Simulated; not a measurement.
# Puckered GeS bilayer (AA) in a perpendicular field, part 3 of 3

Aim: how the puckered GeS bilayer (AA) screens a field along its normal, and what the field does to its bands. A positive field points along +c.

Plane-wave DFT, PBE-D3(BJ), built-in PAW.

So far, gap on the k-mesh (eV): step 3 (single point, field 0, start network) 1.32; step 6 (field 0.1 V/Å) 1.29; step 7 (field -0.1 V/Å) 1.29; step 8 (field 0.2 V/Å) 1.25; step 9 (field -0.2 V/Å) 1.25.

## 10. Single point, field 0.3 V/Å

Contents of input.yaml:

```yaml
crystal:
  lattice:
    - [4.2450988176, 0.0, 0.0]
    - [0.0, 3.7060795905, 0.0]
    - [0.0, 0.0, 26.250434822]
  atoms:
    - { symbol: Ge, position: [0.0572393978, 0.0, 0.3428514636] }
    - { symbol: S, position: [0.4438945169, 0.5, 0.3486474801] }
    - { symbol: S, position: [0.9454636836, 0.0, 0.4336382773] }
    - { symbol: Ge, position: [0.5534024017, 0.5, 0.4397019972] }
    - { symbol: Ge, position: [0.0534024017, 0.0, 0.5602980028] }
    - { symbol: S, position: [0.4454636836, 0.5, 0.5663617227] }
    - { symbol: S, position: [0.9438945169, 0.0, 0.6513525199] }
    - { symbol: Ge, position: [0.5572393978, 0.5, 0.6571485364] }
kpoints:
  mp_grid: { grid: [10, 12, 1] }
  band_path:
    path:
      - [0, 0, 0]
      - [0.5, 0, 0]
      - [0.5, 0.5, 0]
      - [0, 0, 0]
      - [0, 0.5, 0]
      - [0.5, 0.5, 0]
    npoints: 16
hamiltonian:
  xc: pbe
  dispersion: d3bj
scf:
  occupations: { method: fermi_dirac, width: 0.02585 }
  convergence: { dr2_threshold: 1.0e-10 }
efield:
  axis: 3
  dipole_correction: true
  ramp_position: 0.9554
  ramp_width: 0.0893
  amplitude: 0.3
output:
  write_potential: true
  write_density: true
  volumetric_format: npy
```

Started as:

```
dft run input.yaml --threads 4 --pin off --max-ram 8192MiB --backend cpu --events-out ev --progress --plain --runs-dir out
```

Numbers of over 12 decimals in the logs are rounded to 6 here.

What it wrote:

```text
[...]
Crystal: 8 atoms, lattice volume = 412.990 Å³
Basis set: ecut = 420 eV, 8065 PW (Γ)
Bands: 48, of which v1, the nominal top of the filled ones, is band 40 counted from 1 (39 counted from 0)
Symmetry: 2 space group operations
k-points: 42 of 120 (time reversal used)
[...]
k-point 0: bands = [... 36 lower, -1.6508, -1.6304, -0.6094, 0.0739, 1.4363, 2.5693, 2.7913, 3.0348, ... 4 higher]
  k-point 1: bands = [... 36 lower, -1.6238, -1.4310, -0.6414, 0.0594, 1.4678, 2.6197, 3.0637, 3.2945, ... 4 higher]
  k-point 2: bands = [... 36 lower, -1.3951, -1.1906, -0.7441, -0.0153, 1.5802, 2.7242, 2.9395, 3.1395, ... 4 higher]
  k-point 41: bands = [... 36 lower, -1.9555, -1.9326, -1.0878, -1.0746, 3.2797, 3.3551, 3.5492, 3.5713, ... 4 higher]
[key lines of the parts left out:]
SCF converged after 15 iterations
Free energy (F): -20792.224562 eV
Fermi energy:    0.779141 eV
Dipole field:    D = 0.113932 V/Å  (p = 0.260031 e·Å, saw-weighted, corrected)
```

Elapsed: 3.2 min, on 4 threads of Intel Xeon at 2.50GHz (Skylake/Cascade Lake), shared host; peak memory 1.3 GiB; 8.4 min of CPU time.

The dipole is 0.260 e·Å, and the gap 1.195 eV.

## 11. Single point, field -0.3 V/Å

input.yaml, as its differences from that of step 10:

```diff
@@ -36,3 +36,3 @@
   ramp_width: 0.0893
-  amplitude: 0.3
+  amplitude: -0.3
 output:
```

What it wrote:

```text
[...]
Crystal: 8 atoms, lattice volume = 412.990 Å³
Basis set: ecut = 420 eV, 8065 PW (Γ)
Bands: 48, of which v1, the nominal top of the filled ones, is band 40 counted from 1 (39 counted from 0)
Symmetry: 2 space group operations
k-points: 42 of 120 (time reversal used)
[...]
k-point 0: bands = [... 36 lower, -1.6503, -1.6299, -0.6089, 0.0744, 1.4368, 2.5698, 2.7918, 3.0353, ... 4 higher]
  k-point 1: bands = [... 36 lower, -1.6233, -1.4305, -0.6410, 0.0599, 1.4683, 2.6202, 3.0642, 3.2950, ... 4 higher]
  k-point 2: bands = [... 36 lower, -1.3946, -1.1902, -0.7436, -0.0148, 1.5807, 2.7247, 2.9400, 3.1400, ... 4 higher]
  k-point 41: bands = [... 36 lower, -1.9550, -1.9321, -1.0874, -1.0741, 3.2802, 3.3555, 3.5497, 3.5717, ... 4 higher]
[key lines of the parts left out:]
SCF converged after 15 iterations
Free energy (F): -20792.224563 eV
Fermi energy:    0.779629 eV
Dipole field:    D = -0.113933 V/Å  (p = -0.260033 e·Å, saw-weighted, corrected)
```

Wall time 3.2 min (4 threads); peak memory 1.3 GiB.

The dipole is -0.260 e·Å, and the gap 1.195 eV.

## 12. Atoms held, field 0.4 V/Å

input.yaml, as its differences from that of step 11:

```diff
@@ -34,5 +34,5 @@
   dipole_correction: true
-  ramp_position: 0.9554
-  ramp_width: 0.0893
-  amplitude: -0.3
+  ramp_position: 0.92
+  ramp_width: 0.16
+  amplitude: 0.4
 output:
```

What it wrote:

```text
[...]
Crystal: 8 atoms, lattice volume = 412.990 Å³
Basis set: ecut = 420 eV, 8065 PW (Γ)
Bands: 48, of which v1, the nominal top of the filled ones, is band 40 counted from 1 (39 counted from 0)
Symmetry: 2 space group operations
k-points: 42 of 120 (time reversal used)
[...]
k-point 0: bands = [... 36 lower, -1.6270, -1.6025, -0.6236, 0.0821, 1.4141, 2.5588, 2.7577, 3.0588, ... 4 higher]
  k-point 1: bands = [... 36 lower, -1.6496, -1.4026, -0.6550, 0.0675, 1.4461, 2.6098, 3.0294, 3.3087, ... 4 higher]
  k-point 2: bands = [... 36 lower, -1.4274, -1.1659, -0.7547, -0.0076, 1.5598, 2.7123, 2.9114, 3.1615, ... 4 higher]
  k-point 41: bands = [... 36 lower, -1.9713, -1.9413, -1.0831, -1.0659, 3.2387, 3.3327, 3.5648, 3.6005, ... 4 higher]
[key lines of the parts left out:]
SCF converged after 14 iterations
Free energy (F): -20792.254905 eV
Fermi energy:    0.781671 eV
Dipole field:    D = 0.151977 V/Å  (p = 0.346860 e·Å, saw-weighted, corrected)
```

Wall time 3 min (4 threads); peak memory 1.3 GiB.

The dipole is 0.347 e·Å, and the gap 1.139 eV.

## 13. Single point, field -0.4 V/Å

input.yaml, as its differences from that of step 12:

```diff
@@ -36,3 +36,3 @@
   ramp_width: 0.16
-  amplitude: 0.4
+  amplitude: -0.4
 output:
```

What it wrote:

```text
[...]
Crystal: 8 atoms, lattice volume = 412.990 Å³
Basis set: ecut = 420 eV, 8065 PW (Γ)
Bands: 48, of which v1, the nominal top of the filled ones, is band 40 counted from 1 (39 counted from 0)
Symmetry: 2 space group operations
k-points: 42 of 120 (time reversal used)
[...]
k-point 0: bands = [... 36 lower, -1.6270, -1.6025, -0.6236, 0.0821, 1.4141, 2.5588, 2.7577, 3.0588, ... 4 higher]
  k-point 1: bands = [... 36 lower, -1.6496, -1.4026, -0.6550, 0.0675, 1.4461, 2.6098, 3.0294, 3.3087, ... 4 higher]
  k-point 2: bands = [... 36 lower, -1.4274, -1.1659, -0.7547, -0.0076, 1.5598, 2.7123, 2.9114, 3.1615, ... 4 higher]
  k-point 41: bands = [... 36 lower, -1.9713, -1.9413, -1.0831, -1.0659, 3.2387, 3.3327, 3.5648, 3.6004, ... 4 higher]
[key lines of the parts left out:]
SCF converged after 14 iterations
Free energy (F): -20792.254906 eV
Fermi energy:    0.781670 eV
Dipole field:    D = -0.151978 V/Å  (p = -0.346863 e·Å, saw-weighted, corrected)
```

The job ended after 3.1 min (4 threads; peak memory 1.3 GiB).

The dipole is -0.347 e·Å, and the gap 1.139 eV.

## 14. Response, atoms held

This step: plane-wave DFT, PBE-D3(BJ), built-in PAW; response to a field along the normal, atoms held.

The dipoles give the slope, and the difference of two potentials shows where the field is screened.

This step gave:

- equivalent conductor thickness p/(ε₀AE): 9.963 Å
- distance between the outer atoms: 8.250 Å

Dipole of the cell against applied field:

```csv
applied field (V/Å),dipole of the cell (e·Å)
-0.400,-0.347
-0.300,-0.260
-0.200,-0.173
-0.100,-0.0866
-0.050,-0.0433
0.000,-1.1e-6
0.050,0.0433
0.100,0.0866
0.200,0.173
0.300,0.260
0.400,0.347
```

Local field over the applied field, running mean. From the potentials at -0.05 and 0.05 V/Å; running mean over 2.8 Å. Local field over applied field against z:

```csv
z (Å),local field over applied field
4.5,0.998
5.0,0.994
5.5,0.983
6.0,0.954
6.5,0.884
7.0,0.754
7.5,0.585
8.0,0.421
8.5,0.272
9.0,0.143
9.5,0.0662
10.0,0.0510
10.5,0.0480
11.0,0.0508
11.5,0.0923
12.0,0.154
12.5,0.191
13.0,0.196
13.5,0.196
14.0,0.178
14.5,0.124
15.0,0.0663
15.5,0.0460
16.0,0.0505
16.5,0.0535
17.0,0.0960
17.5,0.203
18.0,0.345
18.5,0.500
19.0,0.671
19.5,0.827
20.0,0.925
20.5,0.971
21.0,0.990
21.5,0.997
22.0,0.999
```

Electrons, planar mean, per unit field. The induced electron density by z:

```csv
z (Å),induced electron density (e/Å³ per V/Å)
4.5,6.4e-6
5.0,2.0e-5
5.5,6.2e-5
6.0,1.8e-4
6.5,5.0e-4
7.0,0.00127
7.5,0.00281
8.0,0.00418
8.5,0.00203
9.0,-7.4e-4
9.5,4.7e-6
10.0,4.5e-4
10.5,-4.0e-4
11.0,4.7e-5
11.5,8.2e-4
12.0,-0.00142
12.5,-0.00253
13.0,-6.0e-4
13.5,0.00173
14.0,0.00255
14.5,2.2e-6
15.0,-7.5e-4
15.5,4.7e-4
16.0,-1.4e-5
16.5,-5.8e-4
17.0,7.1e-4
17.5,-1.5e-4
18.0,-0.00366
18.5,-0.00369
19.0,-0.00195
19.5,-8.1e-4
20.0,-3.0e-4
20.5,-1.1e-4
21.0,-3.5e-5
21.5,-1.1e-5
22.0,-3.6e-6
```

The smaller of the gaps on the path and on the k-mesh, counted as 0 under 0.03 eV. Gap against applied field:

```
applied field (V/Å)  gap (eV)
             -0.400      1.14
             -0.300      1.19
             -0.200      1.25
             -0.100      1.29
             -0.050      1.31
              0.000      1.32
              0.050      1.31
              0.100      1.29
              0.200      1.25
              0.300      1.19
              0.400      1.14
```

By hand: between -0.05 and 0.05 V/Å the dipole changes by 0.08664 e·Å, a slope of 0.8664 e·Å²/V. A perfect conductor of thickness t has p = ε₀AEt, so t = 180.95 × 0.8664 / 15.733 = 9.97 Å (e/ε₀ = 180.95 V·Å, A in Å²).

The induced dipole is that of a conductor 9.96 Å thick.

## 15. Outcome

```yaml
gap_without_field: 1.32 eV
ionisation_energy_upper_face: 4.82 eV
electron_affinity_upper_face: 3.51 eV
equivalent_conductor_thickness_atoms_held: 9.96 Å
```

In words: The induced dipole equals that of a perfect conductor 9.96 Å thick, while the outer atoms lie 8.25 Å apart; an out-of-plane ε follows only once a thickness t is chosen, by 1 − 1/ε = 9.96 Å / t. The gap goes from 1.32 eV to 1.14 eV at -0.4 V/Å. With the field reversed the gap is 1.14 eV at 0.4 V/Å. Semilocal functionals give gaps that are too small, and excitons are not included. Spin-orbit coupling is left out.

[Logs are printed without paths, hosts, clocks, repeated set-up lines and the standing remarks that a program may print on its own settings, such as how far it seeks lower states.]

[Hosts, paths, dates, database ids (printed as entryN), source tags and the programs' standing remarks are cut or masked in the printed files.]

[Maps of the electrostatic potential energy from the program leave out the sawtooth potential of an applied field or a dipole correction, so their vacuum need not be flat; planar profiles and work functions include it.]
